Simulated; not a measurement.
# (SrO)3(MgS)1 [001] superlattice, started as rocksalt type: following an unstable mode, part 3 of 3

Wanted: the energy along a soft mode of (SrO)3(MgS)1 [001] superlattice, started as rocksalt type and the structure at the end.

DFT PBEsol, scalar-relativistic, plane waves, PAW.

So far. Step 5 (Energy along the mode, all amplitudes (two of the runs …): The lowest of the steps tried is at 0.45 Å, 41.8 meV/atom below the parent; the bottom of the well need not coincide with a step. Step 7 (The new phase in its own primitive cell): The largest force component left is 0.78 meV/Å and the pressure is -0.002 GPa, within the tolerances set. The cell now holds 17.93 Å³/atom.

The structure was built from a prototype and need not be the compound's stable phase.

## (8) Modes of the new phase, k-mesh 6×6×2

A relaxed structure may still be a saddle point, so its zone-centre modes are computed. The response to a homogeneous field gives the Born charges and the dielectric tensor, and its change with displacement the Raman tensors.

input.yaml reads:

```yaml
crystal:
  lattice:
    - [3.5492660946, 0.0, 0.0]
    - [0.0, 3.5492660946, 0.0]
    - [0.0, 0.0, 11.3855512293]
  atoms:
    - { symbol: Mg, position: [0.5, 0.5, 0.69465985] }
    - { symbol: O, position: [0.5, 0.5, 0.0423469439] }
    - { symbol: O, position: [0.0, 0.0, 0.2730619036] }
    - { symbol: O, position: [0.5, 0.5, 0.5179590092] }
    - { symbol: S, position: [0.0, 0.0, 0.7479553352] }
    - { symbol: Sr, position: [0.0, 0.0, 0.0097722877] }
    - { symbol: Sr, position: [0.5, 0.5, 0.2498708583] }
    - { symbol: Sr, position: [0.0, 0.0, 0.4871886607] }
kpoints:
  mp_grid: { grid: [6, 6, 2] }
hamiltonian:
  xc: pbesol
scf:
  occupations: { method: fixed }
output:
  eigenvalues: true
phonons:
  method: dfpt
  dielectric: true
  rigid_motions: translations
  raman: true
```

Command:

```sh
$ dft run input.yaml --threads 8 --pin off --max-ram 14336MiB --backend cpu --events-out ev --progress --plain --runs-dir out
```

Numbers of over 12 decimals in the logs are rounded to 6 here.

What it wrote:

```text
[...]
Crystal: 8 atoms, lattice volume = 143.427 Å³
Basis set: ecut = 420 eV, 2795 PW (Γ), exchange–correlation on 48×48×160 points (8 copies of the dense FFT grid, shifted against one another)
Bands: 40, of which v1, the nominal top of the filled ones, is band 32 counted from 1 (31 counted from 0)
Symmetry: 8 space group operations
k-points: 32 of 72 (irreducible under 2 space group operations, time reversal used)
[...]
SCF iter   1: F=—  HF=-14968.186279 eV  |F-HF|=—  |Δ(HF+E_count)|=         —  Δρ=1.18e-2  dr2=1.91e-1  ethr=1.77e-3  ⟨swp⟩=5.8  Hψ=5642  notcnv=0  defer=148
[...]
SCF iter  11: F=-14968.142146 eV  HF=-14968.142146 eV  |F-HF|=2.55e-11  |Δ(HF+E_count)|=  3.77e-10  Δρ=1.76e-7  dr2=4.31e-11  ethr=1.00e-12  ⟨swp⟩=17.8  Hψ=10794  notcnv=0
SCF 1 converged in 11 iterations: F = -14968.142146 eV  dr2 = 4.31e-11
[...]
Bands: 33, of which v1, the nominal top of the filled ones, is band 32 counted from 1 (31 counted from 0)
k-points: 42 of 576 (time reversal used)
[...]
Eigensolver: Dense (42 Hₖ)
SCF iter   1: F=—  HF=-14968.031234 eV  |F-HF|=—  |Δ(HF+E_count)|=         —  Δρ=4.93e-4  dr2=9.77e-5  ethr=1.00e-1
[...]
SCF iter   9: F=-14968.031284 eV  HF=-14968.031284 eV  |F-HF|=1.82e-12  |Δ(HF+E_count)|=  4.91e-11  Δρ=7.47e-8  dr2=8.67e-12  ethr=1.00e-12
SCF 1 converged in 9 iterations: F = -14968.031284 eV  dr2 = 8.67e-12
[...]
SCF converged after 11 iterations
Free energy (F): -14968.142146 eV
[...]
Internal energy: -14968.142146 eV  (E = F + TS)
E sigma→0 (E₀):  -14968.142146 eV
Fermi energy:    7.011181 eV
[...]
--- Band table (eV; the first three rows and the last of 32) ---
  k-point 0: bands = [... 28 lower, 6.7388, 6.7388, 6.8984, 6.8984, 10.2245, 10.3286, 11.1076, 11.6401, ... 4 higher]
  k-point 1: bands = [... 28 lower, 6.7306, 6.7306, 6.8991, 6.8991, 10.3589, 10.6615, 10.9901, 11.3258, ... 4 higher]
  k-point 2: bands = [... 28 lower, 6.4247, 6.6250, 6.6450, 6.7571, 10.9762, 11.1266, 11.7620, 12.1007, ... 4 higher]
  k-point 31: bands = [... 28 lower, 6.4021, 6.4599, 6.4834, 6.4834, 10.2062, 11.1694, 11.1694, 11.6082, ... 4 higher]
[...]
ASR residual: 2.838e-4 → 0.000e0 eV/Å²; symmetrization residual: 1.970e-5 eV/Å²
[...]
ε∞ (high-frequency dielectric tensor):
        4.154507     0.000000     0.000000
        0.000000     4.154507     0.000000
        0.000000     0.000000     3.962001
  ε⁰ (static dielectric tensor: ions relaxed, cell fixed):
       15.412186     0.000000    -0.000000
        0.000000    15.412186    -0.000000
       -0.000000    -0.000000     9.976307
  ε⁰ − ε∞ (ionic part):
       11.257679     0.000000    -0.000000
        0.000000    11.257679    -0.000000
       -0.000000    -0.000000     6.014306
[...]
Born effective charges Z* (e; rows j = field, columns β = displacement):
    site 0:
         2.40921    0.00000   -0.00000
         0.00000    2.40921    0.00000
         0.00000    0.00000    1.38782
    site 1:
        -2.49846    0.00000   -0.00000
         0.00000   -2.49846    0.00000
         0.00000    0.00000   -2.27135
    site 2:
        -2.45581    0.00000   -0.00000
         0.00000   -2.45581    0.00000
        -0.00000    0.00000   -2.30330
    site 3:
        -2.48580    0.00000   -0.00000
         0.00000   -2.48580    0.00000
         0.00000    0.00000   -2.10366
    site 4:
        -2.27474    0.00000    0.00000
         0.00000   -2.27474    0.00000
         0.00000    0.00000   -1.69334
    site 5:
         2.48434    0.00000   -0.00000
         0.00000    2.48434    0.00000
        -0.00000    0.00000    2.29186
    site 6:
         2.42777    0.00000   -0.00000
         0.00000    2.42777    0.00000
        -0.00000    0.00000    2.27077
    site 7:
         2.39348    0.00000    0.00000
         0.00000    2.39348    0.00000
        -0.00000    0.00000    2.42121
  Z* charge neutrality: 1.674e-2 e pre-enforcement
[...]
optical modes at Γ without the LO–TO term, one row a degenerate level:
      ω (cm⁻¹)  modes    IR ((D/Å)²/amu)  static Raman (Å⁴/amu)  depolarisation
         56.72      2             0.0255                 0.0000               —
         93.93      2             0.0851                 0.1761           0.750
        106.70      1             1.0338                 0.9777           0.214
        119.74      2             2.0508                 0.0002           0.750
        149.51      1             0.2522                 0.1614           0.040
        213.97      2            26.4966                11.5896           0.750
        224.09      1             4.7833                 4.8880           0.183
        251.38      2            10.1433                 6.5443           0.750
        252.43      2            18.5922                 0.5312           0.750
        270.90      2            23.6611                 0.3938           0.750
        278.90      1             4.8469                 0.0571           0.007
        350.52      1            15.2801                17.1648           0.015
        381.92      1             2.1778                 2.3718           0.742
        481.90      1             1.2728                12.1593           0.080
  optical modes at Γ + LO–TO along q̂ = [1.0000, 0.0000, 0.0000]:
      ω (cm⁻¹)  modes    IR ((D/Å)²/amu)  static Raman (Å⁴/amu)  depolarisation
         56.72      1             0.0128                 0.0000               —
         56.82      1             0.0008                 0.0012           0.750
         93.93      1             0.0426                 0.0880           0.750
         94.11      1             0.0021                 0.0583           0.750
        106.70      1             1.0338                 0.9777           0.214
        119.74      1             1.0254                 0.0001           0.750
        123.24      1             0.0542                 0.1122           0.750
        149.51      1             0.2522                 0.1614           0.040
        213.97      1            13.2483                 5.7948           0.750
        224.09      1             4.7833                 4.8880           0.183
        228.41      1             0.1685                 2.3042           0.750
        251.38      1             5.0716                 3.2721           0.750
        251.74      1             0.0003                 3.2011           0.750
        252.43      1             9.2961                 0.2656           0.750
        263.09      1             0.0677                 0.1152           0.750
        270.90      1            11.8305                 0.1969           0.750
        278.90      1             4.8469                 0.0571           0.007
        350.52      1            15.2801                17.1648           0.015
        381.92      1             2.1778                 2.3718           0.742
        453.30      1            40.2337                 1.2967           0.750
        481.90      1             1.2728                12.1593           0.080
  optical modes at Γ + LO–TO along q̂ = [0.0000, 1.0000, 0.0000]:
      ω (cm⁻¹)  modes    IR ((D/Å)²/amu)  static Raman (Å⁴/amu)  depolarisation
         56.72      1             0.0128                 0.0000               —
         56.82      1             0.0008                 0.0012           0.750
         93.93      1             0.0426                 0.0880           0.750
         94.11      1             0.0021                 0.0583           0.750
        106.70      1             1.0338                 0.9777           0.214
        119.74      1             1.0254                 0.0001           0.750
        123.24      1             0.0542                 0.1122           0.750
        149.51      1             0.2522                 0.1614           0.040
[...]
optical modes at Γ + LO–TO along q̂ = [0.0000, 0.0000, 1.0000]:
      ω (cm⁻¹)  modes    IR ((D/Å)²/amu)  static Raman (Å⁴/amu)  depolarisation
         56.72      2             0.0255                 0.0000               —
[...]
113.82      1             0.1662                 0.6786           0.084
        119.74      2             2.0508                 0.0002           0.750
        150.87      1             0.0469                 0.1874           0.000
        213.97      2            26.4966                11.5896           0.750
        238.26      1             0.5596                 6.8015           0.076
        251.38      2            10.1433                 6.5443           0.750
        252.43      2            18.5922                 0.5312           0.750
        270.90      2            23.6611                 0.3938           0.750
        293.57      1             0.8374                 2.5768           0.001
        377.41      1             0.3114                 6.3889           0.292
        449.60      1            13.9690                 2.2103           0.052
        500.72      1            13.7565                29.7071           0.110
```

The job ended after 2.8 min (8 threads of Intel Xeon Platinum 8559C (Emerald Rapids), shared host; peak memory 3.1 GiB; 18 min of CPU time).

This step gave:

- sum-rule residual before enforcement: 2.84e-4 eV/Å²
- miss of the charge sum rule: 0.01674 e
- estimated error of the dielectric tensor: 0.02254
- estimated error of the Born charges: 0.01393 e
- point group: 4mm
- highest optical mode at the zone centre (no LO-TO term): 481.9 cm⁻¹
- lowest optical zone-centre mode: 56.72 cm⁻¹
- mean high-frequency dielectric constant: 4.090
- largest Born charge (third of the trace): -2.423 e
- mean static dielectric constant: 13.60
- top of the zone-centre spectrum with the field: 500.7 cm⁻¹

Without the LO-TO term. Patterns of degenerate modes are one choice out of their space. Modes at Γ, with each element's share of the kinetic energy:

| mode | frequency (cm⁻¹) | symmetry | Mg % | O % | S % | Sr % |
| --- | --- | --- | --- | --- | --- | --- |
| 1 | 0.0 | acoustic | 7 | 13 | 9 | 72 |
| 2 | 0.0 | acoustic | 7 | 13 | 9 | 72 |
| 3 | 0.0 | acoustic | 7 | 13 | 9 | 72 |
| 4 | 56.7 | E | 9 | 10 | 13 | 68 |
| 5 | 56.7 | E | 9 | 10 | 13 | 68 |
| 6 | 93.9 | E | 4 | 9 | 8 | 80 |
| 7 | 93.9 | E | 4 | 9 | 8 | 80 |
| 8 | 106.7 | A1 | 10 | 15 | 5 | 71 |
| 9 | 119.7 | E | 14 | 1 | 35 | 51 |
| 10 | 119.7 | E | 14 | 1 | 35 | 51 |
| 11 | 149.5 | A1 | 6 | 11 | 6 | 78 |
| 12 | 214.0 | E | 0 | 88 | 0 | 12 |
| 13 | 214.0 | E | 0 | 88 | 0 | 12 |
| 14 | 224.1 | A1 | 13 | 6 | 31 | 51 |
| 15 | 251.4 | E | 7 | 77 | 6 | 10 |
| 16 | 251.4 | E | 7 | 77 | 6 | 10 |
| 17 | 252.4 | E | 48 | 19 | 30 | 3 |
| 18 | 252.4 | E | 48 | 19 | 30 | 3 |
| 19 | 270.9 | E | 11 | 84 | 0 | 5 |
| 20 | 270.9 | E | 11 | 84 | 0 | 5 |
| 21 | 278.9 | A1 | 35 | 23 | 37 | 6 |
| 22 | 350.5 | A1 | 0 | 74 | 13 | 13 |
| 23 | 381.9 | A1 | 7 | 87 | 0 | 6 |
| 24 | 481.9 | A1 | 24 | 71 | 0 | 4 |

Displacements in mode 4 (56.7 cm⁻¹), the largest set to 1:
```
Mg1 -0.02 -0.93  0.00
O2   0.01  0.84  0.00
O3   0.01  0.33  0.00
O4  -0.01 -0.79  0.00
S5  -0.02 -0.94  0.00
Sr6  0.02  1.00  0.00
Sr7  0.01  0.34  0.00
Sr8 -0.01 -0.80  0.00
```

Displacements in mode 10 (119.7 cm⁻¹), the largest set to 1:
```
Mg1  0.02 -0.72  0.00
O2   0.00  0.02  0.00
O3   0.00 -0.18  0.00
O4   0.00  0.12  0.00
S5   0.02 -1.00  0.00
Sr6  0.00  0.12  0.00
Sr7  0.01 -0.22  0.00
Sr8 -0.02  0.68  0.00
```

Optical modes at the zone centre, without and with the macroscopic field of the longitudinal modes; each column is sorted by frequency, so a row need not hold one and the same mode. Modes with and without the field, by row:

| rank among optical modes | no field (cm⁻¹) | q along (1, 0, 0) (cm⁻¹) | q along (0, 0, 1) (cm⁻¹) |
| --- | --- | --- | --- |
| 1 | 56.7 | 56.7 | 56.7 |
| 2 | 56.7 | 56.8 | 56.7 |
| 3 | 93.9 | 93.9 | 93.9 |
| 4 | 93.9 | 94.1 | 93.9 |
| 5 | 106.7 | 106.7 | 113.8 |
| 6 | 119.7 | 119.7 | 119.7 |
| 7 | 119.7 | 123.2 | 119.7 |
| 8 | 149.5 | 149.5 | 150.9 |
| 9 | 214 | 214 | 214 |
| 10 | 214 | 224.1 | 214 |
| 11 | 224.1 | 228.4 | 238.3 |
| 12 | 251.4 | 251.4 | 251.4 |
| 13 | 251.4 | 251.7 | 251.4 |
| 14 | 252.4 | 252.4 | 252.4 |
| 15 | 252.4 | 263.1 | 252.4 |
| 16 | 270.9 | 270.9 | 270.9 |
| 17 | 270.9 | 278.9 | 270.9 |
| 18 | 278.9 | 350.5 | 293.6 |
| 19 | 350.5 | 381.9 | 377.4 |
| 20 | 381.9 | 453.3 | 449.6 |
| 21 | 481.9 | 481.9 | 500.7 |

Born charge (rows field, columns displacement) (e), principal values of the symmetric part by kind of site:

| atom | atoms with these values | low | middle | high | mean |
| --- | --- | --- | --- | --- | --- |
| Mg1 | 1 | 1.39 | 2.41 | 2.41 | 2.07 |
| O2 | 1 | -2.50 | -2.50 | -2.27 | -2.42 |
| O3 | 1 | -2.46 | -2.46 | -2.30 | -2.40 |
| O4 | 1 | -2.49 | -2.49 | -2.10 | -2.36 |
| S5 | 1 | -2.27 | -2.27 | -1.69 | -2.08 |
| Sr6 | 1 | 2.29 | 2.48 | 2.48 | 2.42 |
| Sr7 | 1 | 2.27 | 2.43 | 2.43 | 2.38 |
| Sr8 | 1 | 2.39 | 2.39 | 2.42 | 2.40 |

In full for Sr8:

```
2.39 0.00 0.00
0.00 2.39 0.00
0.00 0.00 2.42
```

High-frequency dielectric tensor:

```
4.15 0.00 0.00
0.00 4.15 0.00
0.00 0.00 3.96
```

Static dielectric tensor (ions relaxed, fixed cell):

```
15.41  0.00  0.00
 0.00 15.41  0.00
 0.00  0.00  9.98
```

Transverse modes. Infrared lines, with heights relative to the strongest:

| position (cm⁻¹) | relative intensity |
| --- | --- |
| 57 | 0.1 |
| 94 | 0.3 |
| 107 | 3.9 |
| 120 | 7.7 |
| 150 | 1.0 |
| 214 | 100 |
| 224 | 18 |
| 251 | 38 |
| 252 | 70 |
| 271 | 89 |
| 279 | 18 |
| 350 | 58 |
| 382 | 8.2 |
| 482 | 4.8 |

Activity x (w_L - w)^4 (n + 1)/w, 532 nm, 300 K; modes without the macroscopic field alone. Raman lines, with heights relative to the strongest:

| position (cm⁻¹) | relative intensity |
| --- | --- |
| 57 | 0.0 |
| 94 | 6.3 |
| 107 | 28 |
| 120 | 0.0 |
| 150 | 2.5 |
| 214 | 100 |
| 224 | 39 |
| 251 | 44 |
| 252 | 3.5 |
| 271 | 2.3 |
| 279 | 0.3 |
| 350 | 69 |
| 382 | 8.4 |
| 482 | 31 |

Before it was imposed, the acoustic sum rule was missed by 2.8e-4 eV/Å² and the charge sum rule by 0.017 e. Small misses are needed for a sound result but don't prove that mesh and cutoff are converged. The lowest optical mode is real, 56.7 cm⁻¹.

The log warns of the k mesh: “the force constants stand on the 6×6×2 k-mesh, whose period is 11.55 times the interband length at k = (0.0000, 0.0000, 0.0000), direct gap 3.326 eV, under 14: take them and everything formed from them as unconverged”.

## (9) The phases reached

The phases reached along the modes that were followed are set side by side.

Energies are those of the first relaxation, on the mesh of the frozen mode; space group, volume and gap are those of the last relaxation. Phases, by row:

| mode frozen in | space group | energy from parent (meV/atom) | volume (Å³/atom) | gap on mesh (eV) | lowest zone-centre optical mode (cm⁻¹) | largest shift (Å) |
| --- | --- | --- | --- | --- | --- | --- |
| parent | P4/mmm | 0 | 17.39 | 2.733 | – | – |
| q = (0, 0, 0), 201i cm⁻¹ | P4mm | -58.19 | 17.93 | 3.138 | 56.7 | 0.662 |

## (10) Results

```json
{
 "unstable mode of the parent": "q = (0, 0, 0), 201i cm⁻¹",
 "depth at the lowest point sampled": "41.8 meV/atom",
 "largest atomic shift at that point": "0.45 Å",
 "space group reached (within 0.01 Å)": "P4mm",
 "energy gained over the parent (first relaxation, on the mesh of the frozen mode)": "58.2 meV/atom",
 "volume per atom, phase reached": "17.9 Å³",
 "gap on the k-mesh, phase reached": "3.14 eV",
 "lowest optical zone-centre mode, phase reached": "56.7 cm⁻¹",
 "highest optical mode at the zone centre (no LO-TO term), phase reached": "482 cm⁻¹"
}
```

In words: Along this mode the structure falls into P4mm, 58.2 meV/atom below the parent. At the parent's cell the well is 41.78 meV/atom deep on the steps tried, with its lowest point at a shift of 0.45 Å. Relaxing atoms and cell changes the gain by +16.41 meV/atom against the lowest step (energies at zero smearing). The new phase has no imaginary mode at the zone centre of its cell; other wavevectors were not checked. Each path keeps the symmetry of its pattern, so a lower phase may lie along a pattern not tried. With the field response the log warns that the k mesh is coarse for the force constants too, so the frequencies may not be converged. The starting cell was built on a prototype and not taken from a measurement, so the phase need not exist.

[Logs are printed without paths, hosts, clocks, repeated set-up lines and the standing remarks that a program may print on its own settings, such as how far it seeks lower states.]

[Hosts, paths, dates, database ids (printed as entryN), source tags and the programs' standing remarks are cut or masked in the printed files.]
